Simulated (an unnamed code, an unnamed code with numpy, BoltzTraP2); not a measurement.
# BiB2As (invented, CuAu-ordered zincblende type): deformation potentials from strained cells

Aim: how do the band edges of BiB2As (invented, CuAu-ordered zincblende type) move and split under small strains? The cell was relaxed beforehand at this level; its volume lies 0.9 % over that of the starting entry.

Main program and level: unnamed code; DFT PBEsol, scalar-relativistic, plane waves, PAW.

Report form: the programs' logs are mostly left out.

### Step 1. The starting structure

The structure is tetragonal, space group P-4m2 (No. 115). Conventional cell: a = 3.595 Å, b = 3.595 Å, c = 5.152 Å, α = 90.00°, β = 90.00°, γ = 90.00°. Nearest to As lie 4 B at 2.12 Å. Bi has 4 B at 2.31 Å nearest. Nearest to B lie 2 As at 2.12 Å and 2 Bi at 2.31 Å. Farther neighbours are not listed.

As a file:

```cif
data_structure
_symmetry_space_group_name_H-M 'P-4m2'
_symmetry_Int_Tables_number 115
_cell_length_a 3.5951
_cell_length_b 3.5951
_cell_length_c 5.1519
_cell_angle_alpha 90.000
_cell_angle_beta 90.000
_cell_angle_gamma 90.000
_cell_volume 66.59
loop_
_atom_site_label
_atom_site_type_symbol
_atom_site_symmetry_multiplicity
_atom_site_Wyckoff_symbol
_atom_site_fract_x
_atom_site_fract_y
_atom_site_fract_z
_atom_site_occupancy
As1 As 1 a 0.00000 0.00000 0.00000 1
Bi1 Bi 1 c 0.50000 0.50000 0.50000 1
B1 B 2 g 0.00000 0.50000 0.21865 1
```

### Step 2. Tight relaxation

The runs that follow take small differences, which need a base closer to rest than an ordinary relaxation gives.

File input.yaml:

```yaml
crystal:
  lattice:
    - [3.595099814, 0.0, 0.0]
    - [0.0, 3.595099814, 0.0]
    - [0.0, 0.0, 5.1519279644]
  atoms:
    - { symbol: As, position: [0.0, 0.0, 0.0] }
    - { symbol: Bi, position: [0.5, 0.5, 0.5] }
    - { symbol: B, position: [0.0, 0.5, 0.2186531158] }
    - { symbol: B, position: [0.5, 0.0, 0.7813468842] }
kpoints:
  mp_grid: { grid: [10, 10, 8] }
hamiltonian:
  xc: pbesol
scf:
  occupations: { method: gaussian, width: 0.01 }
output:
  forces: true
  stress: true
  eigenvalues: true
relax:
  adjacent_minimum: "off"
  f_tol: 0.001
  max_steps: 60
  cell: { stress_tol: 0.01 }
```

On the command line:

```console
dft run input.yaml --threads 2 --pin off --max-ram 5120MiB --backend cpu --events-out ev --progress --plain --runs-dir out
```

The job ended after 31 s (2 threads of Intel Xeon Platinum 8375C at 2.90GHz (Ice Lake), shared host; peak memory 0.57 GiB; 61 s of CPU time).

Little changed from the start: no atom moved by 0.005 Å and no cell edge by 0.1 %.

This step gave:

```yaml
free_energy: -17358.4356 eV
pressure: -0.003998 GPa
energy_per_atom: -4339.6089 eV
volume_per_atom: 16.65 Å³
vbm_k: 0, 0, 0
cbm_k: -0.5, -0.5, 0
gap_on_the_ground_state_mesh: 0.2054 eV
direct_gap_on_the_ground_state_mesh: 0.7325 eV
```

### Step 3. Curvature at the band edges

The curvature is taken from levels at small steps around each extremum, in 13 directions and at two step lengths.

File input.yaml:

```yaml
crystal:
  lattice:
    - [3.5951290252, 0.0, 0.0]
    - [0.0, 3.5951290252, 0.0]
    - [0.0, 0.0, 5.1518684147]
  atoms:
    - { symbol: As, position: [0.0, 0.0, 0.0] }
    - { symbol: Bi, position: [0.5, 0.5, 0.5] }
    - { symbol: B, position: [0.0, 0.5, 0.218621153] }
    - { symbol: B, position: [0.5, 0.0, 0.781378847] }
kpoints:
  mp_grid: { grid: [10, 10, 8] }
hamiltonian:
  xc: pbesol
scf:
  occupations: { method: gaussian, width: 0.01 }
  n_extra_bands: 10
output:
  eigenvalues: true
  eigenstates:
    kpoints:
      - [-0.5, -0.5, 0.0]
      - [-0.49542254, -0.5, 0.0]
      - [-0.5, -0.49542254, 0.0]
      - [-0.5, -0.5, 0.006559563]
      - [-0.496763247, -0.496763247, 0.0]
      - [-0.496763247, -0.503236753, 0.0]
      - [-0.496763247, -0.5, 0.004638311]
      - [-0.496763247, -0.5, -0.004638311]
      [... 204 more points cut here ...]
checkpoint:
  read: start.run
  write: ck
  compress: false
  write_wavefunctions: false
  write_every: 100000
```

Run time: 20 s. Hardware: 2 threads; peak memory 0.52 GiB.

This step gave:

- gap: 0.2054 eV
- least direct gap at the extrema: 0.7325 eV

Principal masses from central differences at 0.008 and 0.03 1/Å; none where several bands meet, where no mass tensor could be fitted or where the gap at the point is too small for a parabola. Band extrema:

```csv
band,point,k1,k2,k3,valleys in the zone,degeneracy,E - E_VBM (eV),direct gap there (eV),m1 (m_e),m2 (m_e),m3 (m_e),DOS mass of one valley (m_e),conductivity mass (m_e),non-parabolicity (1/eV)
conduction,M,-0.5,-0.5,0,1,1,0.2054,3.68,0.164,0.38,0.38,0.287,0.264,-
conduction,Γ-Z 0.57,0,0,0.2863,2,1,0.4723,1.67,0.199,0.199,1.86,0.419,0.283,-
conduction,R,0,-0.5,-0.5,2,1,0.9377,1.877,0.154,0.282,0.398,0.259,0.239,-
valence,Γ,0,0,0,1,2,0,0.7325,-,-,-,-,-,-
```

The refined gap is 0.205 eV, within a few meV of the value on the ground-state mesh. Spin–orbit coupling is left out, and with these heavy atoms it can move the edges and change the masses.

### Step 4. Strained cell: uniform, +0.5 %

Uniform scaling of the cell gives the volume potentials and the stiffness against it.

The cell differs from the one that the last finished run ended in (a 3.595 → 3.613 Å, b 3.595 → 3.613 Å, c 5.152 → 5.178 Å).

File input.yaml:

```yaml
crystal:
  lattice:
    - [3.6131046703, 0.0, 0.0]
    - [0.0, 3.6131046703, 0.0]
    - [0.0, 0.0, 5.1776277567]
  atoms:
    - { symbol: As, position: [0.0, 0.0, 0.0] }
    - { symbol: Bi, position: [0.5, 0.5, 0.5] }
    - { symbol: B, position: [0.0, 0.5, 0.218621153] }
    - { symbol: B, position: [0.5, 0.0, 0.781378847] }
kpoints:
  mp_grid: { grid: [8, 8, 6] }
hamiltonian:
  xc: pbesol
scf:
  occupations: { method: gaussian, width: 0.01 }
  n_extra_bands: 8
output:
  forces: true
  stress: true
  eigenvalues: true
  eigenstates:
    kpoints: [[0.5, 0.5, 0.0], [0.0, 0.0, -0.286296476], [0.0, 0.0, 0.0]]
  write_potential: true
  volumetric_format: npy
relax:
  adjacent_minimum: "off"
  f_tol: 0.002
  max_steps: 30
```

Run time: 12 s. Hardware: 2 threads; peak memory 0.51 GiB; 23 s of CPU time.

No atom moved by 0.005 Å in the relaxation.

From the run's Fermi level; bands 1 to 18 are filled. Levels at the listed points:

```csv
k1,k2,k3,band 16 (eV),band 17 (eV),band 18 (eV),band 19 (eV),band 20 (eV),band 21 (eV)
0.5,0.5,0,-4.131,-4.131,-3.537,0.1133,0.7046,0.7046
0,0,-0.2863,-2.509,-1.29,-1.29,0.3728,1.007,2.733
0,0,0,-0.5692,-0.1136,-0.1136,0.617,0.628,1.787
```

The pressure is -1.55 GPa.

### Step 5. Strained cell: uniform, -0.5 %

The opposite sign, so that central differences cancel the even orders.

The cell differs from the one that the last finished run ended in (a 3.613 → 3.577 Å, b 3.613 → 3.577 Å, c 5.178 → 5.126 Å).

input.yaml: that of step 4 with these lines changed.

```diff
@@ -2,5 +2,5 @@
   lattice:
-    - [3.6131046703, 0.0, 0.0]
-    - [0.0, 3.6131046703, 0.0]
-    - [0.0, 0.0, 5.1776277567]
+    - [3.5771533801, 0.0, 0.0]
+    - [0.0, 3.5771533801, 0.0]
+    - [0.0, 0.0, 5.1261090726]
   atoms:
```

Wall time 13 s (2 threads); peak memory 0.51 GiB; 25 s of CPU time.

Hardly anything moved in the relaxation; the energy changed by under 0.2 meV an atom.

From the run's Fermi level; bands 1 to 18 are filled. Levels at the listed points:

```csv
k1,k2,k3,band 16 (eV),band 17 (eV),band 18 (eV),band 19 (eV),band 20 (eV),band 21 (eV)
0.5,0.5,0,-4.236,-4.236,-3.621,0.0922,0.6987,0.6987
0,0,-0.2863,-2.46,-1.312,-1.312,0.3654,1.013,2.793
0,0,0,-0.5796,-0.0925,-0.0925,0.6391,0.6539,2.041
```

The pressure is 1.64 GPa.

### Step 6. Strained cell: along x, +0.5 %

A stretch along x gives the potentials and stresses for that axis.

The cell differs from the one that the last finished run ended in (a 3.577 → 3.613 Å, b 3.577 → 3.595 Å, c 5.126 → 5.152 Å).

input.yaml: that of step 5 with these lines changed.

```diff
@@ -2,5 +2,5 @@
   lattice:
-    - [3.5771533801, 0.0, 0.0]
-    - [0.0, 3.5771533801, 0.0]
-    - [0.0, 0.0, 5.1261090726]
+    - [3.6131046703, 0.0, 0.0]
+    - [0.0, 3.5951290252, 0.0]
+    - [0.0, 0.0, 5.1518684147]
   atoms:
```

Elapsed: 29 s, on 2 threads; peak memory 0.56 GiB.

No atom moved by 0.005 Å in the relaxation.

From the run's Fermi level; bands 1 to 18 are filled. Levels at the listed points:

```csv
k1,k2,k3,band 16 (eV),band 17 (eV),band 18 (eV),band 19 (eV),band 20 (eV),band 21 (eV)
0.5,0.5,0,-4.168,-4.168,-3.572,0.1047,0.6942,0.7056
0,0,-0.2863,-2.492,-1.349,-1.285,0.3401,0.9863,2.73
0,0,0,-0.5745,-0.1468,-0.1047,0.5637,0.6475,1.858
```

### Step 7. Strained cell: along x, -0.5 %

The same strain reversed: the difference of the two runs gives the linear term.

The cell differs from the one that the last finished run ended in (a 3.613 → 3.577 Å).

input.yaml: that of step 6 with these lines changed.

```diff
@@ -2,3 +2,3 @@
   lattice:
-    - [3.6131046703, 0.0, 0.0]
+    - [3.5771533801, 0.0, 0.0]
     - [0.0, 3.5951290252, 0.0]
```

Elapsed: 27 s, on 2 threads; peak memory 0.56 GiB; 53 s of CPU time.

No atom moved by 0.005 Å in the relaxation.

From the run's Fermi level; bands 1 to 18 are filled. Levels at the listed points:

```csv
k1,k2,k3,band 16 (eV),band 17 (eV),band 18 (eV),band 19 (eV),band 20 (eV),band 21 (eV)
0.5,0.5,0,-4.219,-4.218,-3.606,0.0793,0.6766,0.688
0,0,-0.2863,-2.499,-1.338,-1.272,0.3738,1.016,2.773
0,0,0,-0.5962,-0.1237,-0.0793,0.6013,0.686,1.941
```

### Step 8. Strained cell: along z, +0.5 %

A stretch along z gives the potentials and stresses for that axis.

The cell differs from the one that the last finished run ended in (a 3.577 → 3.595 Å, c 5.152 → 5.178 Å).

input.yaml: that of step 7 with these lines changed.

```diff
@@ -2,5 +2,5 @@
   lattice:
-    - [3.5771533801, 0.0, 0.0]
+    - [3.5951290252, 0.0, 0.0]
     - [0.0, 3.5951290252, 0.0]
-    - [0.0, 0.0, 5.1518684147]
+    - [0.0, 0.0, 5.1776277567]
   atoms:
```

The job ended after 9.6 s (2 threads; peak memory 0.51 GiB; 19 s of CPU time).

From the run's Fermi level; bands 1 to 18 are filled. Levels at the listed points:

```csv
k1,k2,k3,band 16 (eV),band 17 (eV),band 18 (eV),band 19 (eV),band 20 (eV),band 21 (eV)
0.5,0.5,0,-4.18,-4.18,-3.57,0.0887,0.6878,0.6878
0,0,-0.2863,-2.516,-1.277,-1.277,0.407,1.037,2.776
0,0,0,-0.5909,-0.0891,-0.0891,0.6615,0.6616,1.869
```

### Step 9. Strained cell: along z, -0.5 %

The cell differs from the one that the last finished run ended in (c 5.178 → 5.126 Å).

input.yaml: that of step 8 with these lines changed.

```diff
@@ -4,3 +4,3 @@
     - [0.0, 3.5951290252, 0.0]
-    - [0.0, 0.0, 5.1776277567]
+    - [0.0, 0.0, 5.1261090726]
   atoms:
```

Wall time 10 s (2 threads); peak memory 0.51 GiB.

From the run's Fermi level; bands 1 to 18 are filled. Levels at the listed points:

```csv
k1,k2,k3,band 16 (eV),band 17 (eV),band 18 (eV),band 19 (eV),band 20 (eV),band 21 (eV)
0.5,0.5,0,-4.185,-4.185,-3.587,0.1171,0.7161,0.7161
0,0,-0.2863,-2.453,-1.325,-1.325,0.3308,0.9825,2.75
0,0,0,-0.5589,-0.1174,-0.1174,0.5962,0.6206,1.957
```

### Step 10. Deformation potentials

Levels of different cells share no zero. Differences between bands need none; single edges are taken against the potential at the nuclei and a deep semicore band.

This step: DFT PBEsol, scalar-relativistic, plane waves, PAW (unnamed code with numpy post-processing).

Numbers from this step:

```
modulus for uniform scaling (Voigt)     : 106.4 GPa
conduction volume potential             : -0.026 eV, from the deepest semicore band
valence volume potential                : -1.435 eV, from the deepest semicore band
longitudinal constants                  : 236.7, 236.7, 201.8 GPa, along x, y and z of the run's Cartesian frame, ions relaxed
effective acoustic potentials           : 3.39, 3.78 eV, electrons and holes, as the scattering model takes them: the volume part, with a shear part where a uniaxial potential or b and d were obtained; below cubic symmetry the r.m.s. over the strain directions that were run, each counted once
bulk modulus                            : 106.4 GPa
volume deformation potential of the gap : 1.409 eV, dE_gap/dlnV
pressure coefficient of the gap         : -13.9 meV/GPa
```

Central differences at +-0.005; hydro per unit volume strain; mean over a degenerate set; potential at the nuclei: smooth potential under a Gaussian of 0.2 Å, mean over atoms; neither reference gives absolute potentials. Deformation, by row:

```csv
strain,band,point,kx (Å⁻¹),ky (Å⁻¹),kz (Å⁻¹),"dE/d(strain), from the electrostatic potential at the nuclei (eV)",the same from the deepest semicore band (eV),lowest branch less the mean (eV),highest branch less the mean (eV)
hydro,conduction,M,-0.874,-0.874,0,1.497,-0.026,-,-
hydro,conduction,Γ-Z 0.57,0,0,-0.349,1.037,-0.486,-,-
hydro,valence,Γ,0,0,0,0.088,-1.435,0,0
xx,conduction,M,-0.874,-0.874,0,3.511,2.121,-,-
xx,conduction,Γ-Z 0.57,0,0,-0.349,-2.398,-3.788,-,-
xx,valence,Γ,0,0,0,-1.445,-2.835,-4.329,4.329
zz,conduction,M,-0.874,-0.874,0,-2.524,-4.303,-,-
zz,conduction,Γ-Z 0.57,0,0,-0.349,7.935,6.156,-,-
zz,valence,Γ,0,0,0,3.14,1.36,0,0
```

One per cent more volume, by uniform scaling, moves the gap of 0.21 eV by +14 meV.

### Step 11. What came out

```
modulus for uniform scaling (Voigt)     : 106.4 GPa
conduction volume potential             : -0.026 eV, from the deepest semicore band
valence volume potential                : -1.435 eV, from the deepest semicore band
longitudinal constants                  : 236.7, 236.7, 201.8 GPa, along x, y and z of the run's Cartesian frame, ions relaxed
effective acoustic potentials           : 3.39, 3.78 eV, electrons and holes, as the scattering model takes them: the volume part, with a shear part where a uniaxial potential or b and d were obtained; below cubic symmetry the r.m.s. over the strain directions that were run, each counted once
bulk modulus                            : 106.4 GPa
volume deformation potential of the gap : 1.409 eV, dE_gap/dlnV
pressure coefficient of the gap         : -13.9 meV/GPa
```

The gap changes by 1.41 eV per unit of uniform volume strain, and by -14 meV per GPa of hydrostatic pressure. Uniform shrinking of the cell narrows the gap. Differences between bands need no reference. Shifts of a single edge depend on the reference, and neither one used here is absolute. Spin–orbit coupling is left out, which can shift and split bands of the heavier elements. The structure was built on a prototype and is not known to exist; its stability against other structures was not tested. Below cubic symmetry pressure strains the axes unequally, so the pressure coefficient is built from the potentials along the axes and differs from −a/B.

[Launcher and loader lines and one remark on files are left out of these logs.]

[Logs are printed without paths, hosts, clocks, repeated set-up lines and the standing remarks that a program may print on its own settings, such as how far it seeks lower states.]

[Hosts, paths, dates, database ids (printed as entryN), source tags and the programs' standing remarks are cut or masked in the printed files.]
